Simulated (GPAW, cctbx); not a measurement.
# How far are the atoms of ZnCu from free atoms?

Aim: compute the bonding part of the density of ZnCu, find which reflections carry it, and see how it biases an ordinary refinement.

The structure was built from the caesium chloride structure type, with a starting volume within about 10 % of a database entry's, and then relaxed; it need not be the stable form. All numbers below are calculated.

## Step 1: Relax the structure

The density hangs on the geometry, so cell and atoms are relaxed first, with the symmetry held. The cutoff is set higher than for the density because stress converges slowly with plane waves.

Settings: GPAW 26.7.0, PBE, 570 eV, 6×6×6 k-points, Fermi–Dirac width 0.1 eV, BFGS to 0.03 eV/Å.

```text
cell
1.0
     2.988107177    0.000000000    0.000000000
     0.000000000    2.988107177    0.000000000
     0.000000000    0.000000000    2.988107177
Zn Cu
1 1
Direct
0.000000000 0.000000000 0.000000000
0.500000000 0.500000000 0.500000000
```

```console
$ OMP_NUM_THREADS=1 mpirun -n 4 gpaw python run.py > gpaw.log
```

```text
BFGS:    0       -4.993897        0.145311
BFGS:    1       -4.994686        0.118894
BFGS:    2       -4.996102        0.003503
cell  2.9711 2.9711 2.9711  90.00 90.00 90.00
volume 26.227 A^3, largest force 0.000 eV/A, largest stress 0.04 GPa
```

After 2 steps the volume has changed by -1.7 % and the energy by -0.002 eV; the largest stress left is 0.04 GPa. It took 7.5 s on 4 cores of Arm Neoverse V2 (shared host), peak memory 0.65 GiB.

Relaxed structure: Pm-3m (no. 221), a = 2.9711 Å, b = 2.9711 Å, c = 2.9711 Å, α = 90.00°, β = 90.00°, γ = 90.00°.

```
atom  mult.    x    y    z
 Zn1      1    0    0    0
 Cu1      1  1/2  1/2  1/2
```

## Step 2: Density and charge transfer

X-rays see the whole electron density, so the PAW density is rebuilt with its core regions. Subtracting spherical free atoms from the same code cancels the cores and leaves the deformation density Δρ, the part due to bonding.

Settings: PBE, 450 eV, 8×8×8 k-points, Fermi–Dirac width 0.1 eV; primitive cell of 2 atoms.

```console
$ OMP_NUM_THREADS=1 mpirun -n 4 gpaw python run.py > gpaw.log
```

```text
|iter:   1|       0s |   -6.093577 | +0.23 |       |
|iter:   2|       0s |   -5.585965 | -1.85 | -1.06 |
|iter:   3|       1s |   -5.045530 | -1.64 | -1.18 |
...
|iter:   8|       1s |   -5.011335c| -5.82 | -3.76 |
|iter:   9|       1s |   -5.011337c| -7.19 | -4.45c|
|iter:  10|       2s |   -5.011337c| -7.61c| -4.62c|
```

```text
grid (30, 30, 30)  electrons 59.000  moved by bonding 0.416 e
deformation density beyond 0.5 A of the nuclei: max 0.035, min -0.149 e/A^3
atom        x       y       z   Voronoi charge  moment
Zn1    0.0000  0.0000  0.0000      0.028       0.00
Cu2    0.5000  0.5000  0.5000     -0.028       0.00
mean inner potential of superposed free atoms 20.803 V
total magnetic moment 0.000 muB
```

Deformation density in a plane through the shortest contact of the Zn atom at the origin, in 0.01 e/Å³ (clipped at ±99); x from -1.6 to 4.2 Å, y from 2.4 down to -2.4 Å:

```text
  .  -7  -3   3   0 -14   .   .  -9   2   2  -5   .   .   .  -5
  .  -6  -2   3   1  -7 -19  -8  -5   2   2  -3  -7   .  -5  -4
 -4  -3   1   3   3   1  -2  -2   1   3   3   1  -2  -4  -4   0
  2   2   2   2   2   2   3   3   3   3   3   3   3   2   2   2
  3   3   0  -3  -5  -4   0   3   3   1  -2  -3   0   2   3   1
  2   2  -3  -6   .  -7  -5   2   2  -3  -7   . -10   0   3   0
  1   2  -4   .   .   .  -6   1   2  -6   .   .   .  -2   3  -1
  2   3  -3  -7   .  -4  -5   2   2  -3 -13   .  -8   0   3   0
  3   3   1  -3  -5  -4  -1   2   3   2  -1  -3  -1   2   3   2
  3   3   3   3   2   2   2   2   2   2   3   3   3   3   3   3
  2  -1  -3   0   2   3   2  -1  -4  -4  -1   2   3   2   0  -3
 -2  -7   . -10  -1   3   0  -6  -4  -7  -6  -1   3   1  -7   .
 -5   .   .   .  -3   3   0  -7   .   .  -7  -2   3  -1 -15   .
```

Atoms in or within 0.15 Å of the plane: Zn (3.4, 2.4), Zn (1.7, -2.4), Zn (0.0, 0.0), Cu (2.6, 0.0), Cu (0.9, 2.4), Cu (-0.9, -2.4) Å. Dots mark points within about 0.45 Å of a nucleus; large values next to them are atomic features.

Hardly any net charge crosses the Voronoi midplanes, which need not mean no transfer: free-atom tails already reach into the neighbours' cells. Along the shortest contact from the Zn atom at the map's origin, Zn–Cu at 2.57 Å, Δρ is +0.03 e/Å³ at the midpoint: little piles up between the atoms, as is usual in a metallic crystal, which this run finds. At the midpoints of other shortest contacts it is +0.02 (Zn–Zn, 2.97 Å) and +0.04 (Cu–Cu, 2.97 Å) e/Å³. Point values carry grid noise of about 0.01 e/Å³. The run needed 10 iterations, 4.6 s.

## Step 3: From the density to structure factors

The Fourier components of Δρ, added to those of the free atoms, give the static X-ray structure factors; the Mott–Bethe relation turns them into the Fourier components V of the potential that fast electrons feel.

```text
static structure factors of the conventional cell: F in electrons, V (Mott-Bethe) in volts
   h  k  l      d  |F| table  |F| free   |F| DFT   change   |V| free  |V| DFT  change %
   0  1  0  2.9711     0.739     0.824     0.847    0.023     0.271    0.236    -12.9
   0  1  1  2.1009    45.053    44.766    44.487   -0.279    10.979   11.195      2.0
   1  1  1  1.7154     0.844     0.848     0.932    0.084     0.078    0.035    -55.4
   0  2  0  1.4856    38.063    37.841    37.757   -0.084     8.160    8.193      0.4
   0  2  1  1.3287     0.907     0.879     0.936    0.057     0.037    0.020    -47.1
   1  2  1  1.2129    33.167    33.068    33.074    0.006     6.668    6.666     -0.0
   0  2  2  1.0504    29.522    29.490    29.510    0.020     5.691    5.687     -0.1
   1  2  2  0.9904     0.844     0.819     0.839    0.020     0.031    0.028    -11.0
   0  3  0  0.9904     0.844     0.819     0.835    0.016     0.031    0.028     -8.7
   0  3  1  0.9395    26.701    26.703    26.718    0.014     4.982    4.980     -0.0
```

The largest X-ray change is -0.28 e on 011, 0.6 % of |F|. For electrons V goes as (Z − F)/g², so a change of F counts against Z − F, which is small at low angle and wherever the atoms' terms cancel: |V| of 010 moves by -12.9 % (0.27 to 0.24 V) against +2.8 % in |F|. The last three rows change by 0.02 e or less, against 0.28 e at the top: the effect is concentrated at low angle. The tabulated Hartree–Fock atoms differ from the free DFT atoms by up to 0.29 e, so the choice of reference atom matters too.

## Step 4: Which functional?

The same geometry is run with other functionals, to see whether the bonding signal is larger than the spread between approximations. Free atoms are LDA for LDA and PBE otherwise; meta-GGAs and hybrids keep PBE cores. Any other changed setting is in the row's label.

| run | ΔF 011 (e) | ΔF 111 (e) | ΔF 020 (e) | q(Cu) (e) | moved (e) | time |
| --- | --- | --- | --- | --- | --- | --- |
| PBE | -0.279 | +0.084 | -0.084 | -0.028 | 0.416 | 4.6 s |
| LDA | -0.278 | +0.084 | -0.095 | -0.028 | 0.411 | 4.3 s |
| revPBE | -0.274 | +0.083 | -0.075 | -0.029 | 0.414 | 4.6 s |
| r2SCAN | -0.245 | +0.083 | -0.040 | -0.031 | 0.405 | 7.1 s |
| PBE 300 eV | -0.287 | +0.084 | -0.083 | -0.025 | 0.447 | 3.9 s |
| PBE 650 eV | -0.279 | +0.084 | -0.084 | -0.028 | 0.416 | 6.2 s |
| PBE 3×3×3 | -0.286 | +0.086 | -0.094 | -0.024 | 0.428 | 3.5 s |
| PBE 2×2×2 (unsound) | -0.303 | +0.071 | -0.085 | -0.009 | 0.465 | 3.6 s |

At the base's settings ΔF(011) spans -0.279 to -0.245 e, a spread of 12 % of the PBE value; over the three listed reflections the spread is at most 65 %, so the sign holds and the size hangs on the functional. The run marked unsound (k-mesh far too coarse) misses ΔF(011) by 0.024 e. Times are from shared hosts.

## Step 5: Refining ordinary atoms against data with bonding

Routine crystallography fits spherical atoms. To see the bias, intensities are simulated from tabulated atoms plus the DFT change ΔF, so that bonding alone can misfit (1742 reflections of the full sphere, merged to the counts below, to 0.4 Å, 1 % proportional noise plus counting noise, assumed isotropic U as listed, Δρ smeared by the mean U) and refined with cctbx over different ranges.

| range | data | R1 | GooF | U Zn1 (true 0.0065) | U Cu1 (true 0.0066) | largest shift (Å) | Δρ max, min (e/Å³) |
| --- | --- | --- | --- | --- | --- | --- | --- |
| all data | 68 | 0.0035 | 1.17 | 0.0065 | 0.0066 | 0.0000 | 0.20, -0.26 |
| low resolution, d > 0.84 | 12 | 0.0023 | 1.58 | 0.0060 | 0.0062 | 0.0000 | 0.08, -0.05 |
| high order, d < 0.75 | 54 | 0.0027 | 0.84 | 0.0065 | 0.0066 | 0.0000 | 0.17, -0.17 |
| occupancies free, d > 0.7 | 19 | 0.0028 | 1.34 | 0.0064 | 0.0063 | 0.0000 | 0.10, -0.10 |

With all data GooF is 1.17, diluted by the many high-angle data; the misfit shows at low resolution; the top residual peak, near noise level, lies 1.13 Å from Cu and 1.44 Å from Zn, between them. No U is off by more than 3 s.u. at low resolution. Symmetry fixes every coordinate, so the shifts are zero by construction. With Zn1 held at 1 and the scale free, the other occupancies refine to Cu1 0.996(0.002), within three s.u. of full.

## Step 6: Answer

Bonding moves 0.42 e in the primitive cell of ZnCu and changes the structure factors of the conventional cell in the table above by at most 0.28 e (011, 0.6 %). The shortest bond, Zn–Cu, has Δρ = +0.03 e/Å³ at its midpoint, with no localised bond charge. At the base's settings ΔF(011) spans -0.279 to -0.245 e, a spread of 12 % of the PBE value; over the three listed reflections the spread is at most 65 %, so the sign holds and the size hangs on the functional. With all data GooF is 1.17, diluted by the many high-angle data. Limits: static density, frozen cores, no spin–orbit coupling.

[Outputs are excerpts: Python notices, other lines and further rows are left out; steps that failed or that the build refused (PBEsol, TPSS) are not shown.]

[Logs are printed without paths, hosts, clocks, repeated set-up lines and the standing remarks that a program may print on its own settings, such as how far it seeks lower states.]
